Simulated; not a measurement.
Computed results, one entry a study.

## Lattice dynamics of LiIF (built on the sites of a database entry of CsBrF)

Symmetry: I4/mmm, No. 139, tetragonal system. Conventional cell: a = 3.770 Å, b = 3.770 Å, c = 18.768 Å, α = 90.00°, β = 90.00°, γ = 90.00°. Li has 1 F at 1.75 Å nearest. I has 1 F at 2.55 Å and 1 I at 2.72 Å nearest. Nearest to F lie 1 Li at 1.75 Å. Farther neighbours and most contacts between anions are not listed.

| Property | Result |
| --- | --- |
| method | DFT PBEsol, scalar-relativistic, plane waves, PAW |
| program | unnamed code |
| settings of one run | cutoff 420 eV, 16×16×16 k-mesh, Methfessel-Paxton occupations, smearing width 0.2 eV |
| cost | 1 run, 11 min in all on 8 threads of Arm Neoverse V2, shared host (the runs of this entry) |
| notes | The structure was built from a prototype and need not be the compound’s stable phase. Spin-orbit coupling is left out, which can matter for the heavy elements here. The starting cell was built on a prototype and not taken from a measurement, so the phase need not exist. These are harmonic frequencies at zero temperature: anharmonic shifts, linewidths and thermal expansion are left out. |
| space group (within 0.01 Å) | I4/mmm |
| volume per atom | 22.2 Å³ |
| gap on the k-mesh | 0.0812 eV |
| highest optical mode at the zone centre (no LO-TO term) | 542 cm⁻¹ |
| lowest optical zone-centre mode | -236 cm⁻¹ |
| imaginary modes at Γ (the only wavevector solved) | yes |

A zone-centre mode is imaginary (236.0i cm⁻¹), so this structure is not a minimum of the energy. Without the field, the optical modes at Γ span -236 to 542 cm⁻¹ (negative means imaginary).

[Hosts, paths, dates, database ids (printed as entryN), source tags and the programs' standing remarks are cut or masked in the printed files.]
